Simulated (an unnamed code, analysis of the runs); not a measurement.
## trans-(CH=CH)1 chain with amine ends, between Au electrodes: current against bias, fitted and tested on a withheld row

System: trans-(CH=CH)1 chain with amine ends, between Au electrodes, 74 Au, 2 N, 2 C and 6 H in the cell. Electrodes: Au; the apex atoms were set 6.520 Å apart; the free molecule is N/C=C/N. Cell as run: a = 8.825, b = 8.825, c = 27.799 Å, angles 90.0, 90.0, 60.0°, 84 atoms.

Method: DFT PBE, plane waves, PAW; relaxation of a junction, electrodes held but for their tips; Landauer integrals over the computed T(E), interpolated linearly between its energies (unnamed code). The program's warnings: lead step over 25 meV and xc potential rough in thin density. Semilocal functionals put a molecule's frontier levels too near the Fermi level, so conductances off resonance usually come out too high. The mesh of 4 × 4 points across the current is coarse: where the lead's channel count steps, T(E) can show bumps that belong to the mesh. The free region is short: held atoms still bear up to 0.6 eV/Å after a relaxation. Spin-orbit coupling is left out, which matters for the bands of heavy atoms.

Current from the zero-bias T(E). The two levels move by half the bias each and T(E) is held rigid.

The table, with one value held back:

| bias (V) | current (μA) |
| --- | --- |
| 0 | 0.000 |
| 0.1 | 0.323 |
| 0.2 | 0.651 |
| 0.3 | 0.992 |
| 0.4 | ? |
| 0.5 | 1.720 |
| 0.6 | 2.051 |
| 0.7 | 2.359 |
| 0.8 | 2.676 |

Q: Fit the rows given and predict the current at bias = 0.4 V.

**Law.** With a transmission fixed at zero bias and a window split evenly, the current is odd in the bias: the first term is the conductance and the next ones follow the change of the transmission across the window. In symbols, I = c1 V + c3 V³ + c5 V⁵, with current in μA.

**Fit.** Least squares on 7 rows gives c1 = 3.26614, c3 = 0.7994 and c5 = -1.08001.

| bias (V) | computed | fit | computed − fit |
| --- | --- | --- | --- |
| 0.1 | 0.323 | 0.3274 | -0.0044 |
| 0.2 | 0.651 | 0.6593 | -0.0083 |
| 0.3 | 0.992 | 0.9988 | -0.0068 |
| 0.5 | 1.720 | 1.6992 | 0.0208 |
| 0.6 | 2.051 | 2.0484 | 0.0026 |
| 0.7 | 2.359 | 2.3790 | -0.0200 |
| 0.8 | 2.676 | 2.6683 | 0.0077 |

In this fit the linear term is a conductance of 0.0422 G₀ (G₀ = 77.48 μS).

**Prediction.** At bias = 0.4 V the law predicts 1.3466 μA. The computed value is 1.354 μA, 0.0074 above the prediction (0.6 % of it). The row lies between fitted rows, so this is an interpolation. The miss is smaller than the rms residual of the fit, 0.0121.

Cost of the run (unnamed code, SCF, transmission and DOS, PBE, H3Au37CN, 84 atoms, k-mesh 4×4×1, cutoff 420 eV): 7.5 min of wall time on 1 × NVIDIA GB200 (shared by up to 2 runs) with 16 threads of Arm Neoverse V2, shared host.

[Hosts, paths, dates, database ids (printed as entryN), source tags and the programs' standing remarks are cut or masked in the printed files.]
